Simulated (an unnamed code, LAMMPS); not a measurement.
# Elastic response of glassy CaAl2SiO6 (120 atoms), part 2 of 5

Aim: relax glassy CaAl2SiO6 (120 atoms), then change its volume and shape to read moduli from the stress.

unnamed code; Kohn-Sham DFT, PBE, PAW (set soft_2), plane waves.

The cell: 24 Al, 12 Ca, 72 O and 12 Si. The quench rate of 20 K/ps is many orders above laboratory rates. The network of bonds at the start is that of the classical potential that made the cell. The Brillouin zone is sampled at Γ only.

So far. Step 2 (Single point at the start): The r.m.s. force at the start is 1.2 eV/Å.

## Step 3: Cell and atoms relaxed

Cell and atoms are freed together, to release stress as well as forces.

input.yaml

```yaml
crystal:
  lattice:
    - [11.24782, 0.0, 0.0]
    - [0.0, 11.24782, 0.0]
    - [0.0, 0.0, 11.24782]
  atoms:
    [... the 120 atom lines of step 2 ...]
kpoints:
  mp_grid: { grid: [1, 1, 1] }
hamiltonian:
  xc: pbe
scf:
  occupations: { method: gaussian, width: 0.025 }
output:
  forces: true
relax:
  f_tol: 0.05
  max_steps: 150
  cell: {}
```

Command:

```
dft run input.yaml --threads 4 --pin off --max-ram 8192MiB --backend cpu --events-out ev --progress --plain --runs-dir out
```

Numbers of over 12 decimals in the logs are rounded to 6 here.

The program printed:

```text
[...]
Crystal: 120 atoms, lattice volume = 1423.001 Å³
Basis set: ecut = 420 eV, 27825 PW (Γ), exchange–correlation on 160×160×160 points (8 copies of the dense FFT grid, shifted against one another)
Bands: 456, of which v1, the nominal top of the filled ones, is band 336 counted from 1 (335 counted from 0)
Symmetry: 1 space group operations
[...]
k-points: 1
[...]
SCF iter   1: F=—  HF=-83343.568320 eV  |F-HF|=—  |Δ(HF+E_count)|=         —  Δρ=2.38e-3  dr2=1.26e-1  ethr=1.77e-3  ⟨swp⟩=7.0  Hψ=2171  notcnv=0  defer=88
[...]
SCF iter   9: F=-83343.553345 eV  HF=-83343.553345 eV  |F-HF|=1.27e-9  |Δ(HF+E_count)|=   3.36e-7  Δρ=2.52e-6  dr2=8.37e-8  ethr=1.49e-11  ⟨swp⟩=3.0  Hψ=1359  notcnv=0
SCF 1 converged in 9 iterations: F = -83343.553345 eV  dr2 = 8.37e-8
[...]
relax step   1: F+E_penalty+E_count = -83343.55334530 eV  Δ(F+E_penalty+E_count) = +0.000e0 eV  max|allowed force component| = 4.845e0 eV/Å  Δτ_max = 0.0000 Å  P = +8.868 GPa  Ω = 1423.001 Å³  (9 SCF iters, dr2 threshold 1.00e-7 eV, accepted)
[... from here on, the SCF cycles and remarks between the steps are left out ...]
relax step   2: F+E_penalty+E_count = -83349.72050984 eV  Δ(F+E_penalty+E_count) = -6.167e0 eV  max|allowed force component| = 2.605e0 eV/Å  Δτ_max = 0.1925 Å  P = +4.420 GPa  Ω = 1449.616 Å³  energy of the carried Pulay correction = -9.750e-2 eV  (8 SCF iters, dr2 threshold 1.20e-5 eV, accepted)
relax step   3: F+E_penalty+E_count = -83352.66159706 eV  Δ(F+E_penalty+E_count) = -2.941e0 eV  max|allowed force component| = 1.010e0 eV/Å  Δτ_max = 0.2000 Å  P = +0.849 GPa  Ω = 1473.977 Å³  energy of the carried Pulay correction = -1.852e-1 eV  (8 SCF iters, dr2 threshold 1.20e-5 eV, accepted)
relax step   4: F+E_penalty+E_count = -83353.06537226 eV  Δ(F+E_penalty+E_count) = -4.038e-1 eV  max|allowed force component| = 5.519e-1 eV/Å  Δτ_max = 0.2000 Å  P = +0.321 GPa  Ω = 1478.162 Å³  energy of the carried Pulay correction = -2.001e-1 eV  (7 SCF iters, dr2 threshold 1.20e-5 eV, accepted)
relax step   5: F+E_penalty+E_count = -83353.25987626 eV  Δ(F+E_penalty+E_count) = -1.945e-1 eV  max|allowed force component| = 4.236e-1 eV/Å  Δτ_max = 0.2000 Å  P = +0.052 GPa  Ω = 1482.386 Å³  energy of the carried Pulay correction = -2.151e-1 eV  (7 SCF iters, dr2 threshold 1.20e-5 eV, accepted)
relax step   6: F+E_penalty+E_count = -83353.34273977 eV  Δ(F+E_penalty+E_count) = -8.286e-2 eV  max|allowed force component| = 2.147e-1 eV/Å  Δτ_max = 0.2000 Å  P = -0.004 GPa  Ω = 1485.835 Å³  energy of the carried Pulay correction = -2.273e-1 eV  (7 SCF iters, dr2 threshold 1.12e-5 eV, accepted)
relax step   7: F+E_penalty+E_count = -83353.42997328 eV  Δ(F+E_penalty+E_count) = -8.723e-2 eV  max|allowed force component| = 2.483e-1 eV/Å  Δτ_max = 0.2000 Å  P = -0.012 GPa  Ω = 1485.804 Å³  energy of the carried Pulay correction = -2.272e-1 eV  (8 SCF iters, dr2 threshold 2.88e-6 eV, accepted)
relax step   8: F+E_penalty+E_count = -83353.48882665 eV  Δ(F+E_penalty+E_count) = -5.885e-2 eV  max|allowed force component| = 1.394e-1 eV/Å  Δτ_max = 0.2000 Å  P = +0.006 GPa  Ω = 1484.186 Å³  energy of the carried Pulay correction = -2.215e-1 eV  (8 SCF iters, dr2 threshold 3.85e-6 eV, accepted)
relax step   9: F+E_penalty+E_count = -83353.50334610 eV  Δ(F+E_penalty+E_count) = -1.452e-2 eV  max|allowed force component| = 3.908e-1 eV/Å  Δτ_max = 0.0996 Å  P = -0.119 GPa  Ω = 1484.394 Å³  energy of the carried Pulay correction = -2.222e-1 eV  (7 SCF iters, dr2 threshold 1.21e-6 eV, accepted)
relax step  10: F+E_penalty+E_count = -83353.57569317 eV  Δ(F+E_penalty+E_count) = -7.235e-2 eV  max|allowed force component| = 2.201e-1 eV/Å  Δτ_max = 0.2000 Å  P = -0.063 GPa  Ω = 1481.639 Å³  energy of the carried Pulay correction = -2.125e-1 eV  (7 SCF iters, dr2 threshold 9.54e-6 eV, accepted)
relax step  11: F+E_penalty+E_count = -83353.66433365 eV  Δ(F+E_penalty+E_count) = -8.864e-2 eV  max|allowed force component| = 2.143e-1 eV/Å  Δτ_max = 0.2000 Å  P = -0.083 GPa  Ω = 1478.230 Å³  energy of the carried Pulay correction = -2.003e-1 eV  (8 SCF iters, dr2 threshold 3.03e-6 eV, accepted)
relax step  12: F+E_penalty+E_count = -83353.55362325 eV  Δ(F+E_penalty+E_count) = +1.107e-1 eV  max|allowed force component| = 9.892e-1 eV/Å  Δτ_max = 0.1804 Å  P = +0.555 GPa  Ω = 1472.138 Å³  energy of the carried Pulay correction = -1.786e-1 eV  (8 SCF iters, dr2 threshold 2.87e-6 eV, rejected (line search))
relax step  13: F+E_penalty+E_count = -83353.74366465 eV  Δ(F+E_penalty+E_count) = -7.933e-2 eV  max|allowed force component| = 1.592e-1 eV/Å  Δτ_max = 0.0902 Å  P = -0.060 GPa  Ω = 1476.931 Å³  energy of the carried Pulay correction = -1.957e-1 eV  (12 SCF iters, accepted)
relax step  14: F+E_penalty+E_count = -83353.80394213 eV  Δ(F+E_penalty+E_count) = -6.028e-2 eV  max|allowed force component| = 1.571e-1 eV/Å  Δτ_max = 0.0975 Å  P = +0.089 GPa  Ω = 1475.091 Å³  energy of the carried Pulay correction = -1.892e-1 eV  (7 SCF iters, dr2 threshold 1.58e-6 eV, accepted)
relax step  15: F+E_penalty+E_count = -83353.83335863 eV  Δ(F+E_penalty+E_count) = -2.942e-2 eV  max|allowed force component| = 1.044e-1 eV/Å  Δτ_max = 0.1500 Å  P = -0.022 GPa  Ω = 1475.426 Å³  energy of the carried Pulay correction = -1.904e-1 eV  (7 SCF iters, dr2 threshold 1.54e-6 eV, accepted)
relax step  16: F+E_penalty+E_count = -83353.83642801 eV  Δ(F+E_penalty+E_count) = -3.069e-3 eV  max|allowed force component| = 1.099e-1 eV/Å  Δτ_max = 0.0248 Å  P = -0.004 GPa  Ω = 1475.406 Å³  energy of the carried Pulay correction = -1.903e-1 eV  (7 SCF iters, dr2 threshold 6.81e-7 eV, accepted)
relax step  17: F+E_penalty+E_count = -83353.83361931 eV  Δ(F+E_penalty+E_count) = +2.809e-3 eV  max|allowed force component| = 1.885e-1 eV/Å  Δτ_max = 0.0521 Å  P = -0.015 GPa  Ω = 1475.908 Å³  energy of the carried Pulay correction = -1.921e-1 eV  (7 SCF iters, dr2 threshold 7.54e-7 eV, rejected (line search))
relax step  18: F+E_penalty+E_count = -83353.84057111 eV  Δ(F+E_penalty+E_count) = -4.143e-3 eV  max|allowed force component| = 9.183e-2 eV/Å  Δτ_max = 0.0261 Å  P = +0.006 GPa  Ω = 1475.566 Å³  energy of the carried Pulay correction = -1.909e-1 eV  (10 SCF iters, accepted)
relax step  19: F+E_penalty+E_count = -83353.84401969 eV  Δ(F+E_penalty+E_count) = -3.449e-3 eV  max|allowed force component| = 2.320e-2 eV/Å  Δτ_max = 0.0185 Å  P = -0.013 GPa  Ω = 1475.707 Å³  energy of the carried Pulay correction = -1.914e-1 eV  (7 SCF iters, dr2 threshold 5.27e-7 eV, accepted)
relax step  20: F+E_penalty+E_count = -83354.15310418 eV  Δ(F+E_penalty+E_count) = -3.091e-1 eV  max|allowed force component| = 2.562e-2 eV/Å  Δτ_max = 0.0000 Å  P = +0.344 GPa  Ω = 1475.707 Å³  stress off target by 6.36e-1 GPa  SCF on the basis re-selected at this cell (its energy is not comparable with the rows above)  (8 SCF iters)
relax step  21: F+E_penalty+E_count = -83354.11554966 eV  Δ(F+E_penalty+E_count) = +3.755e-2 eV  max|allowed force component| = 1.293e-1 eV/Å  Δτ_max = 0.1500 Å  P = -0.104 GPa  Ω = 1482.682 Å³  energy of the carried Pulay correction = -2.565e-2 eV  (8 SCF iters, dr2 threshold 1.01e-6 eV, rejected (line search))
relax step  22: F+E_penalty+E_count = -83354.14761243 eV  Δ(F+E_penalty+E_count) = +5.492e-3 eV  max|allowed force component| = 3.838e-2 eV/Å  Δτ_max = 0.0428 Å  P = -0.015 GPa  Ω = 1480.901 Å³  energy of the carried Pulay correction = -1.898e-2 eV  (12 SCF iters, accepted)
relax step  23: F+E_penalty+E_count = -83354.16905329 eV  Δ(F+E_penalty+E_count) = -2.144e-2 eV  max|allowed force component| = 3.824e-2 eV/Å  Δτ_max = 0.0000 Å  P = -0.007 GPa  Ω = 1480.901 Å³  stress off target by 3.70e-2 GPa  SCF on the basis re-selected at this cell (its energy is not comparable with the rows above)  (5 SCF iters)
[...]
SCF converged after 5 iterations
Free energy (F): -83354.169053 eV
[...]
Internal energy: -83354.169053 eV  (E = F + TS)
E sigma→0 (E₀):  -83354.169053 eV
Fermi energy:    7.043465 eV
[...]
--- Forces (eV/Å), atoms counted from 1 ---
  atom   1  Al    -0.00780587     0.00751697    -0.00342704
  atom   2  Al     0.00791377    -0.01052859    -0.01245421
  atom   3  Al    -0.02751095     0.00547368    -0.01246475
  atom   4  Al     0.00374245     0.00966514    -0.02878060
  atom   5  Al    -0.01275220    -0.00321292     0.00418800
  atom   6  Al    -0.00881333     0.00594067    -0.00279432
  atom   7  Al     0.01869844     0.00435752    -0.00428264
  atom   8  Al    -0.01160051     0.01614459     0.00935368
  atom   9  Al     0.00386921    -0.01129720    -0.00367782
  atom  10  Al     0.02120174    -0.00313453    -0.01154246
  atom  11  Al     0.00036506     0.01909193    -0.02182309
  atom  12  Al    -0.00785579     0.00129602     0.01187483
  atom  13  Al    -0.01749327    -0.02208276    -0.00659176
  atom  14  Al    -0.00857504     0.01705440     0.01539056
[...]
atom 119  Si     0.00302919     0.01239754     0.01396510
  atom 120  Si     0.01109437    -0.00320823    -0.00826957
  max |Σ_I F_I| component: 5.57e-5 eV/Å
--- Stress (GPa, compression-positive) ---
        0.000225       0.027797      -0.002886
        0.027796      -0.008777      -0.015689
       -0.002886      -0.015685      -0.012350
  P = ⅓ Tr σ = -0.0070 GPa (-0.070 kbar)
--- Relaxed structure (21 steps of the walk, 18 accepted, 2 SCFs on fresh bases) ---
  F+E_penalty+E_count = -83354.16905329 eV   max|allowed force component| = 3.824e-2 eV/Å   (the final SCF, on the basis selected at the relaxed cell)
  cell:  # Å, volume = 1480.9009 Å³
    - [11.317207, 0.301032, 0.111350]
    - [0.301032, 11.469335, -0.129136]
    - [0.111350, -0.129136, 11.419613]
  atoms:
    - { symbol: Al, position: [0.518372, 0.710767, 0.714565] }
    - { symbol: Al, position: [0.737607, 0.961446, 0.973438] }
    - { symbol: Al, position: [0.479473, 0.281059, 0.419926] }
    - { symbol: Al, position: [0.320316, 0.396190, 0.828841] }
[...]
- { symbol: Si, position: [0.489702, 0.763868, 0.300500] }
```

Run time: 3.4 min. Hardware: 4 threads of Intel Xeon 6975P-C (Granite Rapids), shared host; peak memory 2.2 GiB.

The relaxation converged after 21 steps, with a largest force component of 0.038 eV/Å.

## Step 4: Single point at the relaxed geometry

The electronic structure is read at the final geometry, in a run of its own.

input.yaml

```yaml
crystal:
  lattice:
    - [11.31721, 0.30103, 0.11135]
    - [0.30103, 11.46933, -0.12914]
    - [0.11135, -0.12914, 11.41961]
  atoms:
    - { symbol: Al, position: [0.51837, 0.71077, 0.71457] }
    - { symbol: Al, position: [0.73761, 0.96145, 0.97344] }
    - { symbol: Al, position: [0.47947, 0.28106, 0.41993] }
    - { symbol: Al, position: [0.32032, 0.39619, 0.82884] }
    - { symbol: Al, position: [0.27843, 0.11166, 0.43671] }
    - { symbol: Al, position: [0.0485, 0.4713, 0.87896] }
    [... 108 atom lines left out ...]
    - { symbol: Si, position: [0.04372, 0.09823, 0.61123] }
    - { symbol: Si, position: [0.56739, 0.33169, 0.94692] }
    - { symbol: Si, position: [0.85636, 0.75642, 0.28965] }
    - { symbol: Si, position: [0.75657, 0.54364, 0.72597] }
    - { symbol: Si, position: [0.32412, 0.77811, 0.8965] }
    - { symbol: Si, position: [0.4897, 0.76387, 0.3005] }
kpoints:
  mp_grid: { grid: [1, 1, 1] }
hamiltonian:
  xc: pbe
scf:
  occupations: { method: gaussian, width: 0.025 }
output:
  forces: true
  stress: true
  populations: true
  dos:
    method: { smearing: { sigma: 0.08 } }
    de: 0.1
    projected: { site_lists: { Al: [Al], Ca: [Ca], O: [O], Si: [Si] } }
  eigenvalues: true
  write_density: true
  write_potential: true
  volumetric_format: npy
  elf: true
```

The program printed:

```text
[...]
Crystal: 120 atoms, lattice volume = 1480.900 Å³
Basis set: ecut = 420 eV, 28929 PW (Γ), exchange–correlation on 160×160×160 points (8 copies of the dense FFT grid, shifted against one another)
Bands: 456, of which v1, the nominal top of the filled ones, is band 336 counted from 1 (335 counted from 0)
Symmetry: 1 space group operations
[...]
k-points: 1
[...]
SCF iter   1: F=—  HF=-83354.161019 eV  |F-HF|=—  |Δ(HF+E_count)|=         —  Δρ=2.01e-3  dr2=7.20e-2  ethr=1.77e-3  ⟨swp⟩=6.0  Hψ=1987  notcnv=0  defer=110
[...]
SCF iter   9: F=-83354.169051 eV  HF=-83354.169051 eV  |F-HF|=1.50e-8  |Δ(HF+E_count)|=   9.97e-8  Δρ=1.55e-6  dr2=3.78e-8  ethr=1.49e-11  ⟨swp⟩=20.0  Hψ=4365  notcnv=0
SCF 1 converged in 9 iterations: F = -83354.169051 eV  dr2 = 3.78e-8
[...]
SCF converged after 9 iterations
Free energy (F): -83354.169051 eV
[...]
Internal energy: -83354.169051 eV  (E = F + TS)
E sigma→0 (E₀):  -83354.169051 eV
Fermi energy:    7.043590 eV
[...]
--- Forces (eV/Å), atoms counted from 1 ---
  atom   1  Al    -0.00677892     0.00717814    -0.00470594
  atom   2  Al     0.00608299    -0.01179085    -0.01273764
  atom   3  Al    -0.02648190     0.00448320    -0.01227287
  atom   4  Al     0.00240393     0.00951949    -0.02875772
  atom   5  Al    -0.01358170    -0.00357500     0.00502421
  atom   6  Al    -0.00950311     0.00654854    -0.00273565
  atom   7  Al     0.01925813     0.00389967    -0.00327922
  atom   8  Al    -0.01193905     0.01566954     0.00958536
  atom   9  Al     0.00392554    -0.01084393    -0.00362067
  atom  10  Al     0.02109900    -0.00456446    -0.01270749
  atom  11  Al     0.00065337     0.01908540    -0.02232150
  atom  12  Al    -0.00787376     0.00158956     0.01215991
  atom  13  Al    -0.01793054    -0.02157988    -0.00715397
  atom  14  Al    -0.00940026     0.01855820     0.01755121
[...]
atom 119  Si     0.00125138     0.01406586     0.01215465
  atom 120  Si     0.01208242    -0.00462519    -0.00773777
  max |Σ_I F_I| component: 1.53e-4 eV/Å
--- Stress (GPa, compression-positive) ---
        0.001354       0.027868      -0.002481
        0.027867      -0.008859      -0.016142
       -0.002481      -0.016137      -0.012398
  P = ⅓ Tr σ = -0.0066 GPa (-0.066 kbar)
--- Band table (eV) ---
[...]
--- Löwdin populations: 120 sites ---
  site symbol       q [e]
     0     Al      1.6580
     1     Al      1.7138
     2     Al      1.8319
[...]
119     Si      2.3306
  spilling = 0.011772 (of n_electrons = 672.000000)
```

Run time: 15 s. Hardware: 4 threads; peak memory 2.2 GiB.

The run gave:

```yaml
free_energy: -83354.1691 eV
free_energy_per_atom: -694.6181 eV/atom
scf_cycles: 9
pressure: -0.006634 GPa
r_m_s_force_component: 0.01109 eV/Å
longest_force: 0.04214 eV/Å
fermi_energy: 7.044 eV
spacing_of_highest_filled_and_lowest_empty_level: 3.676 eV
spilling_of_the_projection: 0.01177
```

(Continued in part 3 of 5.)

[Logs are printed without paths, hosts, clocks, repeated set-up lines and the standing remarks that a program may print on its own settings, such as how far it seeks lower states.]

[Hosts, paths, dates, database ids (printed as entryN), source tags and the programs' standing remarks are cut or masked in the printed files.]
